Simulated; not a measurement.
# Magnetoresistance across the layers: Pt(100) / 2 Fe(100) / 7 Pt(100) / 2 Fe(100) / Pt(100), part 3 of 3

Aim: conductance with parallel and antiparallel films against the spacer's thickness, first Pt(100) / 2 Fe(100) / 7 Pt(100) / 2 Fe(100) / Pt(100).

unnamed code; plane-wave DFT, PBE, PAW files, collinear spin; ballistic transport by layer matching (Landauer), zero bias; PAW set soft_1.

So far, junction conductance per cell (G₀): step 2 (parallel, 7-layer spacer) 0.514; step 3 (antiparallel, 7-layer spacer, alignment antiparallel) 0.363; step 6 (parallel, 8-layer spacer, spacer layers 8) 0.514; step 7 (antiparallel, 8-layer spacer, spacer layers 8, alignment antiparallel) 0.369. Also lead conductance per cell (G₀): step 2 2.04; step 3 2.05; step 6 2.04; step 7 2.05.

In doubt: warnings of the run leave room for a lower electronic state (steps 2, 6), so energies may not be the lowest and differences between runs may mislead.

## (10) Parallel, 9-layer spacer, spacer layers 9

The spacer grows to 9 layers, parallel moments first.

This step: plane-wave DFT, PBE, PAW files, collinear spin; ballistic transport by layer matching (Landauer), zero bias; PAW set soft_1.

System of this step: Pt(100) / 2 Fe(100) / 9 Pt(100) / 2 Fe(100) / Pt(100). The cell holds 22 atoms: 18 Pt and 4 Fe. Cell: a = 2.773 Å, b = 2.773 Å, c = 41.422 Å, α = 90.0°, β = 90.0°, γ = 90.0°. It derives from Pt and Fe. Regions: lead, 9 atoms (9 Pt); films, 13 atoms (4 Fe and 9 Pt). The structure is stacked along c, and the current runs across the ab planes.

Input file input.yaml:

```yaml
crystal:
  lattice:
    - [2.7731313745, 0.0, 0.0]
    - [0.0, 2.7731313745, 0.0]
    - [0.0, 0.0, 41.4217479708]
  atoms:
    - { symbol: Pt, position: [0.0, 0.0, 0.023669933] }
    - { symbol: Pt, position: [0.5, 0.5, 0.0710097991] }
    - { symbol: Pt, position: [0.0, 0.0, 0.1183496651] }
    - { symbol: Pt, position: [0.5, 0.5, 0.1656895311] }
    - { symbol: Fe, position: [0.0, 0.0, 0.2078447656], spin: 3.0 }
    - { symbol: Fe, position: [0.5, 0.5, 0.2448153684], spin: 3.0 }
    - { symbol: Pt, position: [0.0, 0.0, 0.2869706028] }
    - { symbol: Pt, position: [0.5, 0.5, 0.3343104689] }
    - { symbol: Pt, position: [0.0, 0.0, 0.3816503349] }
    - { symbol: Pt, position: [0.5, 0.5, 0.4289902009] }
    - { symbol: Pt, position: [0.0, 0.0, 0.476330067] }
    - { symbol: Pt, position: [0.5, 0.5, 0.523669933] }
    - { symbol: Pt, position: [0.0, 0.0, 0.5710097991] }
    - { symbol: Pt, position: [0.5, 0.5, 0.6183496651] }
    - { symbol: Pt, position: [0.0, 0.0, 0.6656895311] }
    - { symbol: Fe, position: [0.5, 0.5, 0.7078447656], spin: 3.0 }
    - { symbol: Fe, position: [0.0, 0.0, 0.7448153684], spin: 3.0 }
    - { symbol: Pt, position: [0.5, 0.5, 0.7869706028] }
    - { symbol: Pt, position: [0.0, 0.0, 0.8343104689] }
    - { symbol: Pt, position: [0.5, 0.5, 0.8816503349] }
    - { symbol: Pt, position: [0.0, 0.0, 0.9289902009] }
    - { symbol: Pt, position: [0.5, 0.5, 0.976330067] }
magnetization:
  spin_polarized: true
kpoints:
  mp_grid: { grid: [15, 15, 1] }
hamiltonian:
  xc: pbe
  pseudopotentials: { kind: paw, paw: { folder: soft_1 } }
scf:
  occupations: { method: fermi_dirac, width: 0.05 }
output:
  transmission:
    leads: [[0, 1]]
    kmesh: [22, 22]
    e_range: [-0.27, 0.27]
    de: 0.036
  write_potential: true
  write_density: true
  volumetric_format: npy
```

On the command line:

```bash
> dft run input.yaml --threads 8 --pin off --max-ram 15360MiB --backend cpu --events-out ev --progress --plain --runs-dir out
```

Numbers of over 12 decimals in the logs are rounded to 6 here.

The log of the run:

```text
[...]
Crystal: 22 atoms, lattice volume = 318.544 Å³
Basis set: ecut = 420 eV, 6327 PW (Γ)
Bands: 240, of which v1, the nominal top of the filled ones, is band 194 counted from 1 (193 counted from 0)
Symmetry: 32 space group operations
[...]
k-points: 36 of 225
[...]
Starting moments: Σ|m| = 12 μB on 4 of 22 sites
[...]
points     : 78, standing for a mesh of 22 x 22
[...]
filled         : 18.6 meV over the level at which it is neutral
    channels       : 1.969008e0 up, 1.969008e0 down
[...]
slowest decay  : 0.0268 /Å at (0.4545, 0.4091)
  junction   : crystal 0 to crystal 0, -0.70 to 38.76 Å
    transmission   : 7.166776e-1 up, 3.443210e-1 down
[...]
resistance     : 1.2819e-3 Ω µm² beyond half of each lead's own
[key lines of the parts left out:]
SCF converged after 18 iterations
Magnetization: 12.7308 μB (200.3654 up, 187.6346 down)
Free energy (F): -243367.234430 eV
Fermi energy:    22.643046 eV
```

The job ended after 4.6 min (8 threads of Intel Xeon at 2.70GHz, shared host; peak memory 5.3 GiB; 28 min of CPU time).

Numbers from this step:

| Property | Result |
| --- | --- |
| free energy | -243367.2344 eV |
| energy at zero smearing | -243367.0949 eV |
| Fermi energy | 22.64 eV |
| magnetization | 12.73 μB |
| absolute magnetization | 13.26 μB |
| step of the lead's potential | 10.2 meV |
| ballistic conductance of the lead | 2.06e15 S/m² |
| estimated errors of the lead's conductance | 0, 7.6, 3.7 % (band edges, k-mesh, distance from neutral) |
| lead conductance per cell | 2.042 G₀ |
| conductance of the junction | 5.43e14 S/m² |
| junction conductance per cell | 0.5385 G₀ |
| estimated errors of the junction's conductance | 0.2, 0.6, 7.7, 14.5, 1.8 % (energy step, band edges, k-mesh, leads' steps, distance from neutral) |
| area resistance that the stack adds (contact term taken off, spin by spin) | 1.282 fΩ m² |

Per spin. Transmission, zone mean against energy, zero at the Fermi level:

```tsv
energy (eV)	T up	T down
-0.270	0.827	0.351
-0.234	0.814	0.350
-0.198	0.785	0.379
-0.162	0.785	0.393
-0.126	0.761	0.361
-0.090	0.764	0.375
-0.054	0.761	0.416
-0.018	0.749	0.328
0.018	0.717	0.344
0.054	0.685	0.341
0.090	0.659	0.372
0.126	0.635	0.398
0.162	0.644	0.408
0.198	0.647	0.366
0.234	0.649	0.374
0.270	0.643	0.380
```

The conductance of the junction is 5.4e14 S/m², 46 % over the 3.7e14 S/m² of the last finished run.

## (11) Antiparallel, 9-layer spacer, spacer layers 9, alignment antiparallel

The second film's moments are reversed.

input.yaml: that of step 10 with these lines changed.

```diff
@@ -21,4 +21,4 @@
     - { symbol: Pt, position: [0.0, 0.0, 0.6656895311] }
-    - { symbol: Fe, position: [0.5, 0.5, 0.7078447656], spin: 3.0 }
-    - { symbol: Fe, position: [0.0, 0.0, 0.7448153684], spin: 3.0 }
+    - { symbol: Fe, position: [0.5, 0.5, 0.7078447656], spin: -3.0 }
+    - { symbol: Fe, position: [0.0, 0.0, 0.7448153684], spin: -3.0 }
     - { symbol: Pt, position: [0.5, 0.5, 0.7869706028] }
```

The log of the run:

```text
[...]
Crystal: 22 atoms, lattice volume = 318.544 Å³
Basis set: ecut = 420 eV, 6327 PW (Γ)
Bands: 240, of which v1, the nominal top of the filled ones, is band 194 counted from 1 (193 counted from 0)
Symmetry: 16 space group operations
[...]
k-points: 36 of 225
[...]
Starting moments: Σ|m| = 12 μB on 4 of 22 sites
[...]
points     : 78, standing for a mesh of 22 x 22
[...]
filled         : 16.3 meV over the level at which it is neutral
    channels       : 1.969008e0 up, 1.969008e0 down
[...]
slowest decay  : 0.0267 /Å at (0.4545, 0.4091)
  junction   : crystal 0 to crystal 0, -0.70 to 38.76 Å
    transmission   : 3.542440e-1 up, 3.540075e-1 down
[...]
resistance     : 2.1983e-3 Ω µm² beyond half of each lead's own
[key lines of the parts left out:]
SCF converged after 18 iterations
Magnetization: 0.0000 μB (194.0000 up, 194.0000 down)
Free energy (F): -243367.238672 eV
Fermi energy:    22.641963 eV
```

Run time: 4.7 min. Hardware: 8 threads; peak memory 5.1 GiB.

This step gave:

```yaml
free_energy: -243367.2387 eV
energy_at_zero_smearing: -243367.1011 eV
absolute_magnetization: 13.31 μB
step_of_the_lead_s_potential: 9 meV
ballistic_conductance_of_the_lead: 2.07e15 S/m²
estimated_errors_of_the_lead_s_conductance: 0, 7.5, 3.3 % (band edges, k-mesh, distance from neutral)
lead_conductance_per_cell: 2.051 G₀
conductance_of_the_junction: 3.73e14 S/m²
junction_conductance_per_cell: 0.3700 G₀
estimated_errors_of_the_junction_s_conductance: 2.1, 1, 9.5, 11.7, 1.2 % (energy step, band edges, k-mesh, leads' steps, distance from neutral)
area_resistance_that_the_stack_adds_contact_term_taken_off_spin_by_spin: 2.198 fΩ m²
```

Per spin. Transmission, zone mean against energy, zero at the Fermi level:

```tsv
energy (eV)	T up	T down
-0.270	0.503	0.503
-0.234	0.448	0.449
-0.198	0.449	0.449
-0.162	0.440	0.440
-0.126	0.418	0.418
-0.090	0.405	0.405
-0.054	0.400	0.411
-0.018	0.363	0.363
0.018	0.354	0.354
0.054	0.360	0.359
0.090	0.383	0.382
0.126	0.370	0.369
0.162	0.341	0.341
0.198	0.348	0.346
0.234	0.381	0.380
0.270	0.384	0.383
```

The conductance of the junction is 3.7e14 S/m², 31 % under the 5.4e14 S/m² of the last finished run.

## (12) The ladder

Times are for 8 threads of Intel Xeon at 2.70GHz, shared host. The series side by side:

```tsv
no.	spacer layers	alignment	conductance of the junction (S/m²)	magnetization (μB)	time	memory (GiB)
1	7	parallel	5.18e14	12.71	5.1 min	4.5
2	7	antiparallel	3.66e14	-5.42e-7	7 min	4.7
3	8	parallel	5.18e14	12.85	4.5 min	4.5
4	8	antiparallel	3.72e14	0	3.9 min	4.3
5	9	parallel	5.43e14	12.73	4.6 min	5.3
6	9	antiparallel	3.73e14	0	4.7 min	5.1
```

## (13) Magnetoresistance, 9-layer spacer

This step: plane-wave DFT, PBE, PAW files, collinear spin; ballistic transport by layer matching (Landauer), zero bias; (parallel - antiparallel) / antiparallel conductance; PAW set soft_1.

Numbers from this step:

```yaml
parallel: 5.43e14
antiparallel: 3.73e14
magnetoresistance: 45.53 %
```

Parallel films pass 0.543 and antiparallel ones 0.373×10¹⁵ S/m², a magnetoresistance of 46 %: one spin passes both films easily only when they are parallel.

## (14) Coupling energy, 9-layer spacer

This step: plane-wave DFT, PBE, PAW files, collinear spin; ballistic transport by layer matching (Landauer), zero bias; (E parallel - E antiparallel) / 2A, printed in mJ/m^2; PAW set soft_1.

This step gave:

```yaml
e_parallel_less_e_antiparallel: 0.006287 eV
coupling_of_the_two_films: 6.549 mJ/m²
```

The antiparallel state lies lower, by 6.3 meV per cell.

## (15) Magnetoresistance against the spacer

This step: plane-wave DFT, PBE, PAW files, collinear spin; ballistic transport by layer matching (Landauer), zero bias; against the spacer's thickness; PAW set soft_1.

Magnetoresistance against spacer:

```tsv
spacer (layers)	magnetoresistance (%)
7.000	41.6
8.000	39.1
9.000	45.5
```

## (16) Coupling against the spacer

The coupling of the two films by spacer:

```tsv
spacer (layers)	coupling of the two films (mJ/m²)
7.000	9.13
8.000	9.57
9.000	6.55
```

## (17) Outcome

```
magnetoresistance, 7 spacer layers              : 41.6 %
magnetoresistance, 8 spacer layers              : 39.1 %
magnetoresistance, 9 spacer layers              : 45.5 %
E parallel less E antiparallel, 7 spacer layers : 8.77 meV
E parallel less E antiparallel, 8 spacer layers : 9.18 meV
E parallel less E antiparallel, 9 spacer layers : 6.29 meV
```

The ballistic magnetoresistance lies between 39 and 46 % over these spacers. The energy difference changes sign 0 times along the series. The cell repeats, so the films also couple across the lead, and with one k-point along the stack and this mesh differences under about 1 meV aren't converged. Interfaces are ideal and not relaxed. Spin-orbit coupling is left out, which matters for Pt. One magnetic start was tried for each arrangement, and the two spins conduct in parallel without mixing. The program's error estimate for the conductance, leads' steps apart, is near 9.6 %. The program's estimate of the error from the leads' steps alone runs to 37 %, although the steps are small; only longer leads would test it. Fe(100) is compressed by 3.3 % in plane to fit Pt(100), at its own atomic volume.

[Logs are printed without paths, hosts, clocks, repeated set-up lines and the standing remarks that a program may print on its own settings, such as how far it seeks lower states.]

[Hosts, paths, dates, database ids (printed as entryN), source tags and the programs' standing remarks are cut or masked in the printed files.]
